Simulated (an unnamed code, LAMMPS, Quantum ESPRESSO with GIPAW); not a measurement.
# NMR parameters of a model of borate glass, B14K4O23

Wanted: shifts and quadrupolar couplings for each kind of site, and the spectra that follow. The system is a borate glass of 41 atoms, B14K4O23.

## 1. Making the glass

A disordered network takes many picoseconds of dynamics to form, which is cheap only with a classical potential.

7 B2O3 and 2 K2O are placed at random in a cube, melted at 2200 K and cooled at 100 K/ps under a pair potential with partial charges, then annealed from 600 K and put through a short minimisation. The parameters are a working set for making starting structures, not a validated force field for this composition.

File glass.data:

```
glass

41 atoms
3 atom types

0 8.1382 xlo xhi
0 8.1382 ylo yhi
0 8.1382 zlo zhi

Masses

1 10.810 # B
2 39.098 # K
3 15.999 # O

Atoms # charge

1 1 1.4175 0.9071 5.7922 6.2450
2 1 1.4175 5.1485 0.4058 6.3505
3 1 1.4175 5.0947 3.6805 1.4046
4 1 1.4175 2.5057 0.9473 8.0620
5 1 1.4175 6.7693 7.2379 3.2950
6 1 1.4175 6.1526 5.2811 4.6022
7 1 1.4175 1.3644 3.7708 4.8741
8 1 1.4175 2.5490 7.8998 6.7167
9 1 1.4175 1.2773 4.5124 7.4934
10 1 1.4175 0.7895 6.7710 0.5824
11 1 1.4175 7.7261 3.2564 2.3971
12 1 1.4175 3.9928 6.2076 4.6324
13 1 1.4175 4.6900 6.4790 6.4768
14 1 1.4175 8.0073 2.4096 4.1797
15 2 0.4725 2.4558 5.2307 2.1853
16 2 0.4725 2.6400 7.8260 2.0085
17 2 0.4725 5.8955 1.8497 0.1693
18 2 0.4725 4.0512 0.4074 4.7885
19 3 -0.9450 1.3131 5.6298 3.6191
20 3 -0.9450 0.0701 4.6707 1.3362
21 3 -0.9450 5.0183 2.9378 5.3882
22 3 -0.9450 4.5982 4.9812 7.5888
23 3 -0.9450 7.6371 4.1188 7.5051
24 3 -0.9450 6.4855 7.6656 0.9733
[... 14 lines left out ...]
39 3 -0.9450 4.2167 7.1610 0.2138
40 3 -0.9450 6.5763 0.9980 4.6609
41 3 -0.9450 7.6789 0.4480 8.0819
```

File in.glass:

```
units metal
atom_style charge
boundary p p p
read_data glass.data
pair_style hybrid/overlay coul/dsf 0.25 8.0 buck 7.0 pedone 4.0
pair_coeff * * coul/dsf
pair_coeff 1 1 buck 484.4 0.35 0.0 # B-B
pair_coeff 1 1 pedone 0.0 1.0 1.0 20.0 # short-range wall
pair_coeff 1 2 pedone 0.0 1.0 1.0 20.0 # short-range wall
pair_coeff 1 3 buck 206941.81 0.124 35.0018 # B-O
pair_coeff 1 3 pedone 0.0 1.0 1.0 0.3 # short-range wall
pair_coeff 2 2 pedone 0.0 1.0 1.0 20.0 # short-range wall
pair_coeff 2 3 buck 2284.77 0.29 0.0 # K-O
pair_coeff 2 3 pedone 0.0 1.0 1.0 0.3 # short-range wall
pair_coeff 3 3 buck 9022.79 0.265 85.0921 # O-O
pair_coeff 3 3 pedone 0.0 1.0 1.0 30.0 # short-range wall
neigh_modify every 1 delay 0 check yes one 4000
minimize 1e-6 1e-6 300 3000
reset_timestep 0
timestep 0.001
velocity all create 2200 4059 mom yes rot yes
thermo_style custom step temp pe press vol density
thermo 5000
fix 1 all nvt temp 2200 2200 0.1
run 20000
unfix 1
timestep 0.002
thermo 791
dump 1 all custom 1900 quench.dump id type xs ys zs
dump_modify 1 sort id
fix 2 all nvt temp 2200 300 0.1
run 9500
unfix 2
undump 1
thermo 2500
fix 3 all nvt temp 600 300 0.1
run 15000
unfix 3

minimize 1e-10 1e-8 2000 20000
write_dump all custom final.dump id type xs ys zs modify sort id
```

On the command line:

```console
$ lmp -in in.glass -log none -nocite
```

Numbers of over 12 decimals in the logs are rounded to 6 here.

What it wrote:

```text
LAMMPS
  orthogonal box = (0 0 0) to (8.1382 8.1382 8.1382)
  41 atoms
   Step          Temp          E_pair         E_mol          TotEng         Press
         0   0             -76.99688       0             -76.99688       514966.61
       261   0             -425.16477      0             -425.16477      18021.115
261 steps with 41 atoms
Minimization stats:
  Stopping criterion = energy tolerance
  Energy initial, next-to-last, final =
     -76.996880  -425.164512286885  -425.164767106111
   Step          Temp          PotEng         Press          Volume        Density
         0   2200          -425.16477      40562.538      538.99542      2.0817266
      5000   2255.7217     -414.61646      27484.059      538.99542      2.0817266
     10000   2080.066      -414.38893      41226.83       538.99542      2.0817266
     15000   1928.382      -414.5053       29748.456      538.99542      2.0817266
     20000   2412.0753     -415.51615      52693.411      538.99542      2.0817266
20000 steps with 41 atoms
   Step          Temp          PotEng         Press          Volume        Density
     20000   2412.0753     -415.51615      52693.411      538.99542      2.0817266
     20566   2447.0914     -413.13361     -17588.379      538.99542      2.0817266
     21357   1932.4796     -415.38793      40703.786      538.99542      2.0817266
     22148   1703.6563     -416.2212      -26709.593      538.99542      2.0817266
     22939   1833.3796     -416.91835      6551.6828      538.99542      2.0817266
     23730   1479.6199     -419.49423      5371.4915      538.99542      2.0817266
     24521   1331.2522     -421.10631     -2563.1947      538.99542      2.0817266
     25312   1096.877      -421.81754      71471.726      538.99542      2.0817266
     26103   1111.9495     -423.14884      5359.6036      538.99542      2.0817266
     26894   1003.514      -423.36568      11123.572      538.99542      2.0817266
     27685   622.0594      -423.13914     -38199.558      538.99542      2.0817266
     28476   547.1677      -424.86436     -1643.5536      538.99542      2.0817266
     29267   317.47019     -425.51058     -856.73393      538.99542      2.0817266
     29500   345.0315      -425.86494      8139.8533      538.99542      2.0817266
9500 steps with 41 atoms
   Step          Temp          PotEng         Press          Volume        Density
     29500   345.0315      -425.86494      8139.8533      538.99542      2.0817266
     30000   658.35535     -424.14698     -4592.4524      538.99542      2.0817266
     32500   462.68788     -425.07086      11452.697      538.99542      2.0817266
     35000   504.03627     -425.0124       2720.0394      538.99542      2.0817266
     37500   435.57119     -425.37005      11192.207      538.99542      2.0817266
     40000   359.56424     -425.36349     -1779.6267      538.99542      2.0817266
     42500   353.31731     -425.94509     -22549.306      538.99542      2.0817266
     44500   336.01392     -425.78246     -16377.616      538.99542      2.0817266
15000 steps with 41 atoms
   Step          Temp          PotEng         Press          Volume        Density
     44500   336.01392     -425.78246     -16377.616      538.99542      2.0817266
     44545   336.01392     -427.58932     -4052.5105      538.99542      2.0817266
45 steps with 41 atoms
Minimization stats:
  Stopping criterion = linesearch alpha is zero
  Energy initial, next-to-last, final =
     -425.782462054378  -427.589324799281  -427.589324799281
```

## 2. Relaxing the model

NMR parameters follow bond lengths and angles closely, so the start is relaxed by DFT first. Cell and atoms are free.

This step: DFT, PBE, plane waves, PAW, scalar-relativistic, relaxation; PAW set soft_1 (unnamed code).

File input.yaml:

```yaml
crystal:
  lattice:
    - [8.1382, 0.0, 0.0]
    - [0.0, 8.1382, 0.0]
    - [0.0, 0.0, 8.1382]
  atoms:
    - { symbol: B, position: [0.184006, 0.507677, 0.26804] }
    - { symbol: B, position: [0.47733, 0.718997, 0.793289] }
    - { symbol: B, position: [0.366655, 0.946776, 0.387326] }
    - { symbol: B, position: [0.387908, 0.723565, 0.117789] }
    - { symbol: B, position: [0.128961, 0.164173, 0.273533] }
    - { symbol: B, position: [0.625524, 0.956546, 0.620445] }
    - { symbol: B, position: [0.172103, 0.007773, 0.976538] }
    - { symbol: B, position: [0.146206, 0.722135, 0.525809] }
    - { symbol: B, position: [0.001026, 0.315096, 0.790599] }
    - { symbol: B, position: [0.820705, 0.508723, 0.97357] }
    - { symbol: B, position: [0.932031, 0.089815, 0.548271] }
    - { symbol: B, position: [0.439915, 0.154179, 0.820432] }
    - { symbol: B, position: [0.309859, 0.44879, 0.775155] }
    - { symbol: B, position: [0.00414, 0.751031, 0.827325] }
    - { symbol: K, position: [0.761964, 0.528447, 0.501651] }
    - { symbol: K, position: [0.812584, 0.822239, 0.244949] }
    - { symbol: K, position: [0.536943, 0.335866, 0.359935] }
    - { symbol: K, position: [0.708471, 0.104448, 0.103103] }
    - { symbol: O, position: [0.139285, 0.343838, 0.253002] }
    - { symbol: O, position: [0.987872, 0.183612, 0.681824] }
    - { symbol: O, position: [0.596274, 0.792491, 0.695233] }
    - { symbol: O, position: [0.423876, 0.324458, 0.804474] }
    - { symbol: O, position: [0.144225, 0.410006, 0.791809] }
    - { symbol: O, position: [0.995282, 0.120322, 0.391493] }
    - { symbol: O, position: [0.400782, 0.846453, 0.236325] }
    - { symbol: O, position: [0.314021, 0.069439, 0.901296] }
    - { symbol: O, position: [0.798017, 0.985531, 0.574005] }
    - { symbol: O, position: [0.869026, 0.366859, 0.887501] }
    - { symbol: O, position: [0.136089, 0.596401, 0.408108] }
    - { symbol: O, position: [0.462172, 0.740429, 0.963671] }
    - { symbol: O, position: [0.572693, 0.076502, 0.747281] }
    - { symbol: O, position: [0.520421, 0.976258, 0.475141] }
    - { symbol: O, position: [0.252138, 0.852337, 0.493388] }
    - { symbol: O, position: [0.097354, 0.866249, 0.914247] }
    - { symbol: O, position: [0.285267, 0.09991, 0.338174] }
    - { symbol: O, position: [0.040052, 0.726038, 0.661019] }
    - { symbol: O, position: [0.726075, 0.503544, 0.113563] }
    - { symbol: O, position: [0.100794, 0.087185, 0.110488] }
    - { symbol: O, position: [0.367299, 0.602873, 0.726959] }
    - { symbol: O, position: [0.888873, 0.655314, 0.911903] }
    - { symbol: O, position: [0.286835, 0.587908, 0.154586] }
  symmetry: { detect: false }
kpoints:
  mp_grid: { grid: [2, 2, 2] }
scf:
  occupations: { method: fermi_dirac, width: 0.05 }
hamiltonian:
  xc: pbe
  pseudopotentials: { kind: paw, paw: { folder: soft_1 } }
output:
  forces: true
  stress: true
relax:
  f_tol: 0.04
  max_steps: 160
  escape_saddle: false
  cell: { stress_tol: 0.4, fix: [] }
```

On the command line:

```console
$ dft run input.yaml --threads 4 --pin off --max-ram 14336MiB --backend cpu --events-out ev --progress --plain --runs-dir out
```

What it wrote:

```text
Engine: dft, aarch64-unknown-linux-gnu
Pseudopotentials: kind: paw
Pseudopotential: B, paw, valence charge 3, recommended cutoff 420 eV (normal), soft_1/B.paw
Pseudopotential: K, paw, valence charge 9, recommended cutoff 420 eV (normal), soft_1/K.paw
Pseudopotential: O, paw, valence charge 6, recommended cutoff 420 eV (normal), soft_1/O.paw
Functional definition: PBE
  parameter kappa = 0.804
  parameter beta = 0.066725
  exchange = pbe_x(kappa = kappa, mu = beta*pi^2/3)
  correlation = pbe_c(beta = beta)
Crystal: 41 atoms, lattice volume = 538.995 Å³
Basis set: ecut = 420 eV, 10443 PW (Γ), exchange–correlation on 120×120×120 points (8 copies of the dense FFT grid, shifted against one another)
Bands: 149, of which v1, the nominal top of the filled ones, is band 108 counted from 1 (107 counted from 0)
Symmetry: 1 space group operations
k-points: 8
Non-local potential: B, projectors of the file, l = 0: 2, l = 1: 2, l = 2: 1
Non-local potential: K, projectors of the file, l = 0: 3, l = 1: 2, l = 2: 2
Non-local potential: O, projectors of the file, l = 0: 2, l = 1: 2, l = 2: 1
PAW form: soft (Blöchl's): semilocal exchange-correlation on the pseudo side does not see the compensation charge
PAW one-centre angular grid: B, 110 points (default); XC on 64 Gauss nodes
PAW one-centre angular grid: K, 110 points (default); XC on 64 Gauss nodes
PAW one-centre angular grid: O, 110 points (default); XC on 64 Gauss nodes
Initial density: superposition of atomic densities (chi_scale 0.1, normalization cell, long waves kept (reshape's long-wave potential 0.91 eV rms))
Initial wavefunctions: pseudopotential atomic-orbital guess
Functional: x = pbe(κ = 0.804, μ = 0.219515), c = pbe(β = 0.066725)
SCF iter   1: F=—  HF=-21432.994092 eV  |F-HF|=—  |Δ(HF+E_count)|=         —  Δρ=8.49e-2  dr2=4.81e1  ethr=3.10e-3  ⟨swp⟩=9.0  Hψ=6465  notcnv=0  defer=162
preconditioner: auto → Resta (q_TF=auto, 2.343 Å⁻¹)  ε∞=3.6  [insulator: Δε(μ)=0.793 eV  Ē_g=14.349 eV  σ=0.050 eV  W_gap=1.00  n_scr=122 (ndim 8)  ℏωp=23.1 eV  f_vac=0.039  D(μ)=0.01/eV (n_scr^D=0)  ε∞_Penn≈3.6]
SCF iter   2: F=—  HF=-21420.429921 eV  |F-HF|=—  |Δ(HF+E_count)|=    1.26e1  Δρ=3.65e-2  dr2=1.14e1  ethr=3.10e-3  ⟨swp⟩=3.1  Hψ=2406  notcnv=0  defer=244
SCF iter   3: F=—  HF=-21417.236595 eV  |F-HF|=—  |Δ(HF+E_count)|=    3.19e0  Δρ=1.58e-2  dr2=2.80e0  ethr=3.10e-3  ⟨swp⟩=4.0  Hψ=3372  notcnv=0  defer=262
SCF iter   4: F=—  HF=-21416.381621 eV  |F-HF|=—  |Δ(HF+E_count)|=   8.55e-1  Δρ=6.65e-3  dr2=2.79e-1  ethr=1.30e-3  ⟨swp⟩=4.4  Hψ=3140  notcnv=0  defer=273
SCF iter   5: F=—  HF=-21416.374387 eV  |F-HF|=—  |Δ(HF+E_count)|=   7.23e-3  Δρ=4.95e-3  dr2=1.15e-1  ethr=1.29e-4  ⟨swp⟩=4.1  Hψ=1722  notcnv=0  defer=273
SCF iter   6: F=—  HF=-21416.358752 eV  |F-HF|=—  |Δ(HF+E_count)|=   1.56e-2  Δρ=1.08e-3  dr2=6.52e-3  ethr=5.31e-5  ⟨swp⟩=3.0  Hψ=1947  notcnv=0  defer=272
SCF iter   7: F=—  HF=-21416.363486 eV  |F-HF|=—  |Δ(HF+E_count)|=   4.73e-3  Δρ=6.08e-4  dr2=1.54e-3  ethr=3.02e-6  ⟨swp⟩=2.4  Hψ=1820  notcnv=0  defer=270
SCF iter   8: F=—  HF=-21416.363400 eV  |F-HF|=—  |Δ(HF+E_count)|=   8.62e-5  Δρ=1.45e-4  dr2=1.05e-4  ethr=7.14e-7  ⟨swp⟩=2.0  Hψ=1642  notcnv=0  defer=270
SCF iter   9: F=—  HF=-21416.363503 eV  |F-HF|=—  |Δ(HF+E_count)|=   1.03e-4  Δρ=4.45e-5  dr2=9.69e-6  ethr=4.84e-8  ⟨swp⟩=2.4  Hψ=1647  notcnv=0  defer=270
SCF iter  10: F=—  HF=-21416.363202 eV  |F-HF|=—  |Δ(HF+E_count)|=   3.01e-4  Δρ=3.38e-5  dr2=4.69e-6  ethr=4.49e-9  ⟨swp⟩=2.9  Hψ=1972  notcnv=0  defer=270
SCF iter  11: F=—  HF=-21416.363202 eV  |F-HF|=—  |Δ(HF+E_count)|=   3.74e-7  Δρ=9.78e-6  dr2=5.02e-7  ethr=2.17e-9  ⟨swp⟩=2.0  Hψ=1708  notcnv=0  defer=270
SCF iter  12: F=-21416.363202 eV  HF=-21416.363202 eV  |F-HF|=3.35e-8  |Δ(HF+E_count)|=   2.07e-7  Δρ=3.71e-6  dr2=6.45e-8  ethr=4.63e-11  ⟨swp⟩=5.0  Hψ=3500  notcnv=0
[...]
E_kinetic    = 5620.299240
  E_local      = -15524.124410  (includes V_loc(G=0)·N_el)
  E_nonlocal   = 1379.201435
  E_hartree    = 5827.051481
  E_xc         = -2636.056331
  E_vxc        = -3286.642914  (∫ρ·V_xc dr)
  E_paw        = -7986.629064  (= ΣΔE_a)
  E_vpaw       = -1178.049209  (= ΣTr[D̂ρ^β])
  E_aug_tail   = 0.018432  (compensation charges beyond the density's cutoff)
  E_ewald      = -8102.615851
  E_smearing   = -0.000000  (= −TS)
  E_closure    = 0.000000  (closes the sum)
  Σ components = -21422.855069   (vs F -21422.855069, Δ=0.00e0)
--- Forces (eV/Å), atoms counted from 1 ---
  atom   1  B     -0.00954450     0.00480098     0.00536192
  atom   2  B      0.00204611     0.00531803    -0.00257999
  atom   3  B      0.01195580    -0.00684241     0.00573378
  atom   4  B      0.00329583     0.00213924    -0.00849007
  atom   5  B     -0.01665423    -0.00582013     0.00492944
  atom   6  B      0.00410806    -0.00774432     0.00671524
  atom   7  B      0.02382103    -0.01022599    -0.00732394
  atom   8  B     -0.00725751    -0.00082228     0.01802420
  atom   9  B     -0.00539206     0.00281273    -0.00880940
  atom  10  B     -0.01832202     0.01727256     0.00840543
  atom  11  B     -0.00861157    -0.01458391     0.01626530
  atom  12  B     -0.01159723     0.01071011    -0.00199306
  atom  13  B      0.01426539    -0.02056087    -0.00358372
  atom  14  B     -0.00801934     0.01337732    -0.00622254
[...]
atom  37  O      0.01103218    -0.00266614    -0.00973218
  atom  38  O     -0.00588176     0.00171006     0.01445178
  atom  39  O     -0.00221969     0.01104904    -0.00212973
  atom  40  O      0.00502576    -0.00852003     0.00820572
  atom  41  O     -0.00374856    -0.00676785     0.00284302
  max |Σ_I F_I| component: 1.33e-5 eV/Å
--- Stress (GPa, compression-positive) ---
        0.040312      -0.020459       0.044137
       -0.020462      -0.031206      -0.027646
        0.044135      -0.027646       0.013619
  P = ⅓ Tr σ = 0.0076 GPa (0.076 kbar)
--- Relaxed structure (72 steps of the walk, 63 accepted, 3 SCFs on fresh bases) ---
  F+E_penalty+E_count = -21422.85506906 eV   max|allowed force component| = 2.382e-2 eV/Å   (the final SCF, on the basis selected at the relaxed cell)
  cell:  # Å, volume = 513.9497 Å³
    - [8.614637, -0.649373, 1.023668]
    - [-0.649373, 7.331936, -0.211273]
    - [1.023668, -0.211273, 8.315814]
  atoms:
    - { symbol: B, position: [0.174799, 0.492985, 0.292542] }
    - { symbol: B, position: [0.424046, 0.714384, 0.799045] }
    - { symbol: B, position: [0.403446, 0.936157, 0.381917] }
    - { symbol: B, position: [0.389998, 0.724366, 0.114087] }
    - { symbol: B, position: [0.182512, 0.112963, 0.310084] }
    - { symbol: B, position: [0.596478, 0.957449, 0.587255] }
    - { symbol: B, position: [0.209513, 0.040732, 0.992833] }
    - { symbol: B, position: [0.139658, 0.725972, 0.529259] }
    - { symbol: B, position: [-0.026139, 0.311638, 0.751695] }
    - { symbol: B, position: [0.860912, 0.514899, 1.015247] }
    - { symbol: B, position: [0.910370, 0.068806, 0.536617] }
    - { symbol: B, position: [0.436909, 0.187752, 0.777470] }
    - { symbol: B, position: [0.273383, 0.410075, 0.748978] }
    - { symbol: B, position: [0.053474, 0.778822, 0.841586] }
    - { symbol: K, position: [0.768319, 0.545227, 0.599289] }
    - { symbol: K, position: [0.819741, 0.859589, 0.237194] }
    - { symbol: K, position: [0.484054, 0.430268, 0.366577] }
    - { symbol: K, position: [0.610663, 0.125726, 0.045281] }
    - { symbol: O, position: [0.175323, 0.314818, 0.311979] }
    - { symbol: O, position: [0.897765, 0.231226, 0.633640] }
    - { symbol: O, position: [0.521138, 0.766104, 0.652550] }
    - { symbol: O, position: [0.415235, 0.333537, 0.691653] }
    - { symbol: O, position: [0.133541, 0.304908, 0.734993] }
    - { symbol: O, position: [1.047627, 0.024063, 0.439016] }
    - { symbol: O, position: [0.465668, 0.816959, 0.225602] }
    - { symbol: O, position: [0.344424, 0.171386, 0.939074] }
    - { symbol: O, position: [0.771648, 0.946180, 0.544759] }
    - { symbol: O, position: [0.874876, 0.377936, 0.887444] }
    - { symbol: O, position: [0.084514, 0.595092, 0.418326] }
    - { symbol: O, position: [0.457654, 0.773847, 0.948956] }
    - { symbol: O, position: [0.558153, 0.091706, 0.725839] }
    - { symbol: O, position: [0.548108, 1.000937, 0.442708] }
[...]
- { symbol: O, position: [0.759022, 0.482602, 0.157959] }
    - { symbol: O, position: [0.138125, 0.023406, 0.152896] }
    - { symbol: O, position: [0.283552, 0.587676, 0.801947] }
    - { symbol: O, position: [0.952610, 0.690864, 0.976119] }
    - { symbol: O, position: [0.266913, 0.579371, 0.149632] }
[key lines of the parts left out:]
SCF converged after 4 iterations
Free energy (F): -21422.855069 eV
Fermi energy:    5.008611 eV
```

The job ended after 14 min (4 threads of Arm Neoverse V1, shared host; peak memory 2 GiB).

The steps of the relaxation (22 of 75):

| step | energy less that of the first step (eV) | largest force component (eV/Å) | pressure (GPa) | volume (Å³) |
| --- | --- | --- | --- | --- |
| 1 | 0.0000 | 2.6301 | -6.83 | 539.00 |
| 5 | -4.7499 | 0.3741 | 0.23 | 510.52 |
| 8 | -5.1080 | 0.3528 | -0.02 | 506.71 |
| 12 | -5.2899 | 0.1829 | -0.02 | 512.81 |
| 15 | -5.4440 | 0.4413 | -0.35 | 507.69 |
| 19 | -5.6631 | 0.1594 | -0.17 | 506.08 |
| 22 | -5.6976 | 0.2484 | -0.15 | 505.58 |
| 26 | -5.7317 | 0.0795 | -0.08 | 509.31 |
| 29 | -5.7489 | 0.1980 | 0.32 | 508.57 |
| 33 | -5.8114 | 0.4903 | -0.04 | 508.25 |
| 36 | -5.9234 | 0.1514 | -0.12 | 507.39 |
| 40 | -5.9840 | 0.1016 | 0.09 | 505.97 |
| 43 | -5.9907 | 0.0725 | -0.01 | 507.61 |
| 47 | -5.9964 | 0.0479 | -0.03 | 507.77 |
| 50 | -6.0015 | 0.1792 | -0.33 | 507.84 |
| 54 | -6.0774 | 0.2345 | 0.26 | 502.77 |
| 57 | -6.1146 | 0.0849 | -0.03 | 504.24 |
| 61 | -6.3663 | 0.2367 | 0.34 | 508.31 |
| 64 | -6.4183 | 0.0665 | 0.03 | 511.31 |
| 68 | -6.4243 | 0.0387 | 0.00 | 510.83 |
| 71 | -6.4807 | 0.0806 | -0.07 | 513.40 |
| 75* | -6.4919 | 0.0238 | 0.01 | 513.95 |

Relaxation steps marked * repeat the geometry before them on a plane-wave basis chosen anew for their cell, so energy and pressure can jump there. Other such steps can lie between the rows shown. Relaxation steps 18, 29, 33, 38, 42, 44, 56, 63 and 1 more were tried and not accepted.

```
     cell as run  before  after   change
           a (Å)   8.138  8.700   +6.9 %
           b (Å)   8.138  7.364   -9.5 %
           c (Å)   8.138  8.381   +3.0 %
           α (°)   90.00  93.69   +4.1 %
           β (°)   90.00  76.14  -15.4 %
           γ (°)   90.00  99.50  +10.6 %
volume (Å³/atom)   13.15  12.54   -4.6 %
```

The atoms that moved most (Å, as changes of fractional coordinates times the final cell):

```csv
atom,dx,dy,dz,length
K18,-0.916,0.232,-0.585,1.111
O20,-0.856,0.418,-0.503,1.078
O24,0.562,-0.750,0.469,1.048
O22,-0.196,0.096,-0.949,0.974
K17,-0.510,0.725,-0.019,0.887
O23,-0.082,-0.752,-0.461,0.886
O40,0.592,0.206,0.592,0.862
O39,-0.635,-0.073,0.541,0.837
```

(Continued in part 2 of 3.)

[Banner, clock, file and message-heading lines were taken out of the pw.x and gipaw.x logs.]

[Logs are printed without paths, hosts, clocks, repeated set-up lines and the standing remarks that a program may print on its own settings, such as how far it seeks lower states.]

[Hosts, paths, dates, database ids (printed as entryN), source tags and the programs' standing remarks are cut or masked in the printed files.]

[Where a shifted k mesh is named, it is that of the shielding runs; field gradients and relaxations by the unnamed code can have run on the unshifted mesh.]

[This study's Quantum ESPRESSO runs used a patched development version (8.0dev).]
